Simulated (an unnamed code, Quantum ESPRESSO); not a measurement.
# Nb(110), 4 layers, one monolayer of Na on longbridge sites against a metal electrode, part 5 of 6

Wanted: the capacitance of Nb(110), 4 layers, one monolayer of Na on longbridge sites by the effective screening medium.

Quantum ESPRESSO 7.5; plane-wave DFT, PBE, GBRV ultrasoft pseudopotentials; geometry by the unnamed code with PAW datasets.

So far. Step 8 (SCF with pw.x: charge 0.0462 e): The electrode's potential over the Fermi level goes from 6.042 to 8.675 eV, the far face's from 4.594 to 4.590 eV. Step 8 (SCF with pw.x: charge 0.0462 e): Gauss's law asks for a slope of 180.95 q/A = 1.086 eV/Å in the gap; the run gives 1.086.

### 10. Ground state: constant Fermi level -3.0 eV

GC-SCF turns the question round: the Fermi level is set (gcscf_mu, against the electrode) and the charge is found.

File mu0.in:

```
&control
  prefix = 'mu0'
  outdir = './out'
  pseudo_dir = './pseudo'
  calculation = 'scf'
  tprnfor = .true.
/
&system
  ibrav = 0
  nat = 5
  ntyp = 2
  ecutwfc = 40
  ecutrho = 200
  occupations = 'smearing'
  smearing = 'mv'
  degauss = 0.02
  assume_isolated = 'esm'
  esm_bc = 'bc3'
  lgcscf = .true.
  gcscf_mu = -3.0
  gcscf_conv_thr = 0.001
/
&electrons
  conv_thr = 1e-09
  mixing_beta = 0.2
  electron_maxstep = 160
  mixing_mode = 'TF'
  diagonalization = 'rmm-davidson'
  diago_rmm_conv = .false.
  diago_full_acc = .true.
/
ATOMIC_SPECIES
  Nb  92.9064  nb_pbe_v1.uspp.F.UPF
  Na  22.9898  na_pbe_v1.5.uspp.F.UPF
CELL_PARAMETERS angstrom
  2.33345237790000 -1.65000000000000 0.00000000000000
  2.33345237790000 1.65000000000000 0.00000000000000
  0.00000000000000 0.00000000000000 25.00035713370000
ATOMIC_POSITIONS crystal
  Nb  0.000000000000 0.000000000000 -0.175062432939
  Nb  0.500000000000 0.500000000000 -0.081725671139
  Nb  0.000000000000 0.000000000000 0.012436324485
  Nb  0.500000000000 0.500000000000 0.103157926757
  Na  0.000000000000 0.000000000000 0.220749780279
K_POINTS automatic
  10 10 1 0 0 0
```

The run is started by

```
$ OMP_NUM_THREADS=1 mpirun -n 4 pw.x -nk 4 -in mu0.in > mu0.out
```

Log:

```text
[banner, memory and clock lines left out]
Program PWSCF v.7.5 starts
[citation notice left out]

[...]
Message from routine iosys:
[...]
Message from routine setup:
[...]
bravais-lattice index     =            0
     lattice parameter (alat)  =       5.4006  a.u.
     unit-cell volume          =    1299.1392 (a.u.)^3
     number of atoms/cell      =            5
     number of atomic types    =            2
     number of electrons       =        61.00
     number of Kohn-Sham states=           37
     kinetic-energy cutoff     =      40.0000  Ry
     charge density cutoff     =     200.0000  Ry
     scf convergence threshold =      1.0E-09
     mixing beta               =       0.2000
     number of iterations used =            8  TF        mixing
     Exchange-correlation=  SLA  PW   PBX  PBC
                           (   1   4   3   4   0   0   0)

     Effective Screening Medium Method
     Boundary Conditions: Vacuum-Slab-Metal
     total charge in unit cell        =   0.0000
     grid points for fit at edges     =        4

     >>>>> Grand-Canonical SCF is activated <<<<<
     Initial Total Charge  =     0.000000 e
     Target Fermi Energy   =    -3.000000 eV
     Thr. of Fermi Energy  =     0.001000 eV
     Wave-shift of Kerker  =     0.400000 bohr^-1
     Wave-shift of Hartree =     1.500000 bohr^-1
     Mixing Rate of Fermi  =     0.050000

[...]
PseudoPot. # 1 for Nb read from file:
     ./pseudo/nb_pbe_v1.uspp.F.UPF
     Pseudo is Ultrasoft + core correction, Zval = 13.0
     Generated by new atomic code, or converted to UPF format
     Using radial grid of  887 points,  6 beta functions with:
                l(1) =   0
                l(2) =   0
                l(3) =   1
                l(4) =   1
                l(5) =   2
                l(6) =   2
     Q(r) pseudized with  6 coefficients,  rinner =    1.000   1.000   1.000
                                                       1.000   1.000

     PseudoPot. # 2 for Na read from file:
     ./pseudo/na_pbe_v1.5.uspp.F.UPF
     Pseudo is Ultrasoft, Zval =  9.0
     Generated by new atomic code, or converted to UPF format
     Using radial grid of  819 points,  5 beta functions with:
                l(1) =   0
                l(2) =   0
                l(3) =   1
                l(4) =   1
                l(5) =   2
     Q(r) pseudized with  8 coefficients,  rinner =    1.250   1.250   1.250
                                                       1.250   1.250

     atomic species   valence    mass     pseudopotential
     Nb               13.00    92.90640     Nb( 1.00)
     Na                9.00    22.98980     Na( 1.00)

      4 Sym. Ops. (no inversion) found

[...]
number of k points=    31  Marzari-Vanderbilt smearing, width (Ry)=  0.0200
[...]
Dense  grid:    61977 G-vectors     FFT dimensions: (  25,  25, 216)

     Smooth grid:    44403 G-vectors     FFT dimensions: (  24,  24, 192)

     Initial potential from superposition of free atoms

     starting charge      60.9828, renormalised to      61.0000

     negative rho (up, down):  2.314E-03 0.000E+00
     Starting wfcs are   57 randomized atomic wfcs

     Self-consistent Calculation

     iteration #  1     ecut=    40.00 Ry     beta= 0.20
     Davidson diagonalization with overlap
     ethr =  1.00E-05,  avg # of iterations = 43.6

     negative rho (up, down):  2.169E-03 0.000E+00

     total energy              =    -566.92378804 Ry
     estimated scf accuracy    <       0.26468839 Ry

     total charge of GC-SCF    =      -0.01204700 e
     the Fermi energy          =      -6.08117452 eV
                        (error :       3.08117452 eV)

     iteration #  2     ecut=    40.00 Ry     beta= 0.20
[...]
negative rho (up, down):  2.084E-03 0.000E+00

[...]
total energy              =    -566.95674104 Ry
     estimated scf accuracy    <       0.13867358 Ry

     total charge of GC-SCF    =      -0.00949500 e
     the Fermi energy          =      -2.66949641 eV
                        (error :       0.33050359 eV)

     iteration #  3     ecut=    40.00 Ry     beta= 0.20
     RMM-DIIS diagonalization
     c_bands:  1 eigenvalues not converged
     c_bands:  1 eigenvalues not converged
     c_bands:  1 eigenvalues not converged
     c_bands:  1 eigenvalues not converged
[...]
negative rho (up, down):  2.046E-03 0.000E+00

[...]
total energy              =    -566.85652659 Ry
     estimated scf accuracy    <       0.12995596 Ry

     total charge of GC-SCF    =      -0.01202796 e
     the Fermi energy          =      -3.78818263 eV
                        (error :       0.78818263 eV)

     iteration #  4     ecut=    40.00 Ry     beta= 0.20
     RMM-DIIS diagonalization
     c_bands:  1 eigenvalues not converged
     c_bands:  2 eigenvalues not converged
     c_bands:  1 eigenvalues not converged
[...]
negative rho (up, down):  1.808E-03 0.000E+00

[...]
total energy              =    -566.81002007 Ry
     estimated scf accuracy    <       0.15156343 Ry

     total charge of GC-SCF    =      -0.00855886 e
     the Fermi energy          =      -2.06776759 eV
                        (error :       0.93223241 eV)

     iteration #  5     ecut=    40.00 Ry     beta= 0.20
[...]
negative rho (up, down):  1.740E-03 0.000E+00

[...]
total energy              =    -566.91789215 Ry
     estimated scf accuracy    <       0.01570797 Ry

     total charge of GC-SCF    =      -0.00771056 e
     the Fermi energy          =      -3.18230145 eV
                        (error :       0.18230145 eV)

     iteration #  6     ecut=    40.00 Ry     beta= 0.20
     RMM-DIIS diagonalization
[...]
negative rho (up, down):  1.682E-03 0.000E+00

[...]
total energy              =    -566.92401074 Ry
     estimated scf accuracy    <       0.00145347 Ry

     total charge of GC-SCF    =      -0.00816795 e
     the Fermi energy          =      -3.06268828 eV
                        (error :       0.06268828 eV)

[...]
iteration # 31     ecut=    40.00 Ry     beta= 0.20
     RMM-DIIS diagonalization
[...]
negative rho (up, down):  2.158E-03 0.000E+00

[...]
total energy              =    -566.92443826 Ry
     estimated scf accuracy    <          3.3E-09 Ry

     total charge of GC-SCF    =      -0.00519831 e
     the Fermi energy          =      -2.99964337 eV
                        (error :       0.00035663 eV)

     iteration # 32     ecut=    40.00 Ry     beta= 0.20
     RMM-DIIS diagonalization
[...]
negative rho (up, down):  2.164E-03 0.000E+00

[...]
total energy              =    -566.92451378 Ry
     estimated scf accuracy    <          2.8E-09 Ry

     total charge of GC-SCF    =      -0.00518119 e
     the Fermi energy          =      -2.99957284 eV
                        (error :       0.00042716 eV)

     iteration # 33     ecut=    40.00 Ry     beta= 0.20
     RMM-DIIS diagonalization
[...]
negative rho (up, down):  2.199E-03 0.000E+00

[...]
total energy              =    -566.92454152 Ry
     estimated scf accuracy    <          1.7E-09 Ry

     total charge of GC-SCF    =      -0.00515330 e
     the Fermi energy          =      -2.99969308 eV
                        (error :       0.00030692 eV)

     iteration # 34     ecut=    40.00 Ry     beta= 0.20
     RMM-DIIS diagonalization
     c_bands:  1 eigenvalues not converged
[...]
negative rho (up, down):  2.234E-03 0.000E+00

[...]
End of self-consistent calculation

          k = 0.0000 0.0000 0.0000 (  5621 PWs)   bands (ev):

   -57.5931 -57.5642 -57.3439 -57.2199 -56.0645 -34.0908 -33.8845 -33.3829
   -33.2427 -33.2131 -32.9625 -32.9607 -32.9343 -32.9301 -32.7797 -32.7599
   -32.7111 -27.9475 -27.9127 -27.8841  -8.5917  -7.7354  -6.8816  -6.6739
    -5.8592  -4.6018  -4.2306  -3.5395  -3.4974  -3.3454  -2.9289  -2.8162
    -2.4775  -2.3290  -1.5139  -1.2320  -0.5402

          k = 0.0612 0.0866 0.0000 (  5604 PWs)   bands (ev):

   -57.5801 -57.5508 -57.3316 -57.2119 -56.0623 -34.0591 -33.8764 -33.4368
   -33.2998 -33.2231 -33.0520 -33.0035 -32.9789 -32.8988 -32.8471 -32.7967
   -32.7457 -27.9441 -27.9291 -27.8929  -8.2960  -7.4618  -6.6022  -6.3833
    -5.6602  -4.5338  -4.1848  -3.5577  -3.5248  -3.3594  -3.0337  -2.8397
    -2.6486  -2.2649  -1.9813  -1.0888  -0.6233

[...]
the Fermi energy is    -2.9997 ev

!    total energy              =    -566.92441743 Ry
     estimated scf accuracy    <          9.0E-10 Ry

!    total charge of GC-SCF    =      -0.00503798 e
     smearing contrib. (-TS)   =       0.00070858 Ry
     internal energy E=F+TS    =    -566.92512600 Ry

     The total energy is F=E-TS. E is the sum of the following terms:
     one-electron contribution =  -67779.54769921 Ry
     hartree contribution      =   33876.20131349 Ry
     xc contribution           =     -87.95226699 Ry
     ewald contribution        =   33424.37241585 Ry
     pot.stat. contrib. (-muN) =       0.00111085 Ry

     convergence has been achieved in  34 iterations

     negative rho (up, down):  2.234E-03 0.000E+00

     Forces acting on atoms (cartesian axes, Ry/au):

     atom    1 type  1   force =     0.00000000    0.00000000    0.01455056
     atom    2 type  1   force =     0.00000000    0.00000000   -0.01295091
     atom    3 type  1   force =     0.00000000    0.00000000    0.00002729
     atom    4 type  1   force =     0.00000000    0.00000000   -0.00193539
     atom    5 type  2   force =     0.00000000    0.00000000    0.00028419

     Total force =     0.019577     Total SCF correction =     0.001084

[...]
```

Numbers from this step:

```
Fermi energy                                                   : -3.000 eV
charge found by GC-SCF                                         : -0.005038 e
vacuum line at the lower end of the cell, over the Fermi level : 4.584 eV
slope of the potential above                                   : -0.1183 eV/Å
vacuum line at the upper end of the cell, over the Fermi level : 3.000 eV
```

The potential energy, planar mean oscillates, so the rows of the table below give means over windows of 2.43 Å about each position, cut where the curve ends. Its maxima inside the range that stand out by 2 % of the span (Å: eV): -3.2: -1.12, -0.8: -1.06, 1.4: -1.77, 4.2: 1.73, 5.6: 36.9. Its minima: -4.4: -31.2, -2.1: -30.9, 0.3: -30.9, 2.5: -31.1, 4.8: -0.365, 6.4: -0.972.

Electrostatic potential energy of an electron; zero at the Fermi level. The potential energy, planar mean by z; means over each step:

```
 z (Å)  potential energy, planar mean (eV)
-11.29                                4.58
 -8.86                                4.57
 -6.43                                2.90
 -4.00                               -13.6
 -1.57                               -13.5
  0.86                               -14.2
  3.29                               -11.4
  5.72                                12.2
  8.15                                3.02
 10.58                                3.22
```

Gauss's law asks for a slope of 180.95 q/A = -0.118 eV/Å in the gap; the run gives -0.118.

### 11. Ground state: constant Fermi level -5.0 eV

mu1.in is the input of step 10 with these lines changed:

```diff
@@ -1,3 +1,3 @@
 &control
-  prefix = 'mu0'
+  prefix = 'mu1'
   outdir = './out'
@@ -19,3 +19,3 @@
   lgcscf = .true.
-  gcscf_mu = -3.0
+  gcscf_mu = -5.0
   gcscf_conv_thr = 0.001
```

The run is started by

```
$ OMP_NUM_THREADS=1 mpirun -n 4 pw.x -nk 4 -in mu1.in > mu1.out
```

Log:

```text
[banner, memory and clock lines left out]
Program PWSCF v.7.5 starts
[...]
Message from routine iosys:
[...]
Message from routine setup:
[...]
number of electrons       =        61.00
     number of Kohn-Sham states=           37
     kinetic-energy cutoff     =      40.0000  Ry
     charge density cutoff     =     200.0000  Ry
[...]
number of k points=    31  Marzari-Vanderbilt smearing, width (Ry)=  0.0200
[...]
Dense  grid:    61977 G-vectors     FFT dimensions: (  25,  25, 216)
[...]
negative rho (up, down):  2.314E-03 0.000E+00
     Starting wfcs are   57 randomized atomic wfcs
[...]
negative rho (up, down):  2.166E-03 0.000E+00
[...]
estimated scf accuracy    <       0.27209595 Ry
[...]
the Fermi energy          =      -6.18117452 eV
[...]
negative rho (up, down):  2.078E-03 0.000E+00
[...]
estimated scf accuracy    <       0.14146746 Ry
[...]
the Fermi energy          =      -4.68535122 eV
[...]
negative rho (up, down):  2.004E-03 0.000E+00
[...]
estimated scf accuracy    <       0.15788346 Ry
[...]
the Fermi energy          =      -3.93878983 eV
[...]
negative rho (up, down):  1.761E-03 0.000E+00
[...]
estimated scf accuracy    <       0.11439975 Ry
[...]
the Fermi energy          =      -5.74212945 eV
[...]
negative rho (up, down):  1.682E-03 0.000E+00
[...]
estimated scf accuracy    <       0.00488124 Ry
[...]
the Fermi energy          =      -5.04666783 eV
[...]
negative rho (up, down):  1.507E-03 0.000E+00
[...]
estimated scf accuracy    <       0.00199305 Ry
[...]
the Fermi energy          =      -5.07098857 eV
[...]
negative rho (up, down):  1.453E-03 0.000E+00
[...]
estimated scf accuracy    <       0.00041345 Ry
[...]
the Fermi energy          =      -4.81015009 eV
[...]
negative rho (up, down):  1.435E-03 0.000E+00
[...]
estimated scf accuracy    <       0.00125196 Ry
[...]
the Fermi energy          =      -5.19538031 eV
[...]
negative rho (up, down):  1.371E-03 0.000E+00
[...]
estimated scf accuracy    <       0.00034934 Ry
[...]
the Fermi energy          =      -5.10009703 eV
[...]
negative rho (up, down):  1.284E-03 0.000E+00
[...]
estimated scf accuracy    <       0.00007503 Ry
[...]
the Fermi energy          =      -5.01204948 eV
[...]
negative rho (up, down):  1.199E-03 0.000E+00
[...]
estimated scf accuracy    <       0.00015725 Ry
[...]
the Fermi energy          =      -5.03527703 eV
[...]
negative rho (up, down):  1.113E-03 0.000E+00
[...]
estimated scf accuracy    <       0.00003008 Ry
[...]
the Fermi energy          =      -4.97299965 eV
[...]
negative rho (up, down):  1.066E-03 0.000E+00
[...]
estimated scf accuracy    <       0.00001502 Ry
[...]
the Fermi energy          =      -4.98659088 eV
[...]
negative rho (up, down):  1.013E-03 0.000E+00
[...]
estimated scf accuracy    <       0.00000754 Ry
[...]
the Fermi energy          =      -4.99056935 eV
[...]
negative rho (up, down):  1.003E-03 0.000E+00
[...]
estimated scf accuracy    <       0.00000748 Ry
[...]
the Fermi energy          =      -4.99982176 eV
[...]
negative rho (up, down):  1.040E-03 0.000E+00
[...]
estimated scf accuracy    <       0.00000196 Ry
[...]
the Fermi energy          =      -4.99345438 eV
[...]
negative rho (up, down):  1.134E-03 0.000E+00
[...]
estimated scf accuracy    <       0.00000186 Ry
[...]
the Fermi energy          =      -4.99041848 eV
[...]
negative rho (up, down):  1.232E-03 0.000E+00
[...]
estimated scf accuracy    <       0.00000075 Ry
[...]
the Fermi energy          =      -4.99649338 eV
[...]
negative rho (up, down):  1.290E-03 0.000E+00
[...]
estimated scf accuracy    <       0.00000056 Ry
[...]
the Fermi energy          =      -4.99635702 eV
[...]
negative rho (up, down):  1.486E-03 0.000E+00
[...]
estimated scf accuracy    <       0.00000042 Ry
[...]
the Fermi energy          =      -4.99730757 eV
[...]
negative rho (up, down):  1.574E-03 0.000E+00
[...]
estimated scf accuracy    <       0.00000020 Ry
[...]
the Fermi energy          =      -4.99667111 eV
[...]
negative rho (up, down):  1.707E-03 0.000E+00
[...]
estimated scf accuracy    <       0.00000068 Ry
[...]
the Fermi energy          =      -5.00036749 eV
[...]
negative rho (up, down):  1.872E-03 0.000E+00
[...]
estimated scf accuracy    <       0.00000011 Ry
[...]
the Fermi energy          =      -4.99780385 eV
[...]
negative rho (up, down):  2.008E-03 0.000E+00
[...]
estimated scf accuracy    <       0.00000006 Ry
[...]
the Fermi energy          =      -4.99801406 eV
[...]
negative rho (up, down):  2.163E-03 0.000E+00
[...]
estimated scf accuracy    <       0.00000004 Ry
[...]
the Fermi energy          =      -4.99864913 eV
[...]
negative rho (up, down):  2.191E-03 0.000E+00
[...]
estimated scf accuracy    <       0.00000003 Ry
[...]
the Fermi energy          =      -4.99963748 eV
[...]
negative rho (up, down):  2.248E-03 0.000E+00
[...]
estimated scf accuracy    <       0.00000003 Ry
[...]
the Fermi energy          =      -4.99992482 eV
[...]
negative rho (up, down):  2.317E-03 0.000E+00
[...]
estimated scf accuracy    <       0.00000003 Ry
[...]
the Fermi energy          =      -4.99896583 eV
[...]
negative rho (up, down):  2.341E-03 0.000E+00
[...]
estimated scf accuracy    <          5.4E-09 Ry
[...]
the Fermi energy          =      -4.99991111 eV
[...]
negative rho (up, down):  2.398E-03 0.000E+00
[...]
estimated scf accuracy    <          3.4E-09 Ry
[...]
the Fermi energy          =      -4.99965542 eV
[...]
negative rho (up, down):  2.403E-03 0.000E+00
[...]
estimated scf accuracy    <          1.8E-09 Ry
[...]
the Fermi energy          =      -4.99983234 eV
[...]
negative rho (up, down):  2.401E-03 0.000E+00
[...]
the Fermi energy is    -4.9999 ev
!    total energy              =    -566.92472379 Ry
     estimated scf accuracy    <          7.7E-10 Ry
!    total charge of GC-SCF    =       0.01367113 e
     smearing contrib. (-TS)   =       0.00062585 Ry
     internal energy E=F+TS    =    -566.92534964 Ry
[...]
one-electron contribution =  -67770.64047803 Ry
     hartree contribution      =   33867.29541650 Ry
     xc contribution           =     -87.94767992 Ry
     ewald contribution        =   33424.37241585 Ry
[...]
convergence has been achieved in  32 iterations
     negative rho (up, down):  2.401E-03 0.000E+00
[...]
Total force =     0.019541     Total SCF correction =     0.000579
[...]
```

Numbers from this step:

| Item | Value |
| --- | --- |
| Fermi energy | -5.000 eV |
| charge found by GC-SCF | 0.01367 e |
| vacuum line at the lower end of the cell, over the Fermi level | 4.605 eV |
| slope of the potential above | 0.3211 eV/Å |
| vacuum line at the upper end of the cell, over the Fermi level | 5.000 eV |

Gauss's law asks for a slope of 180.95 q/A = 0.321 eV/Å in the gap; the run gives 0.321.

[end of part 5 of 6]

[Logs are printed without paths, hosts, clocks, repeated set-up lines and the standing remarks that a program may print on its own settings, such as how far it seeks lower states.]

[Hosts, paths, dates, database ids (printed as entryN), source tags and the programs' standing remarks are cut or masked in the printed files.]

[Maps of the electrostatic potential energy from the unnamed code leave out the sawtooth potential of an applied field or a dipole correction, so their vacuum need not be flat; planar profiles and work functions include it.]
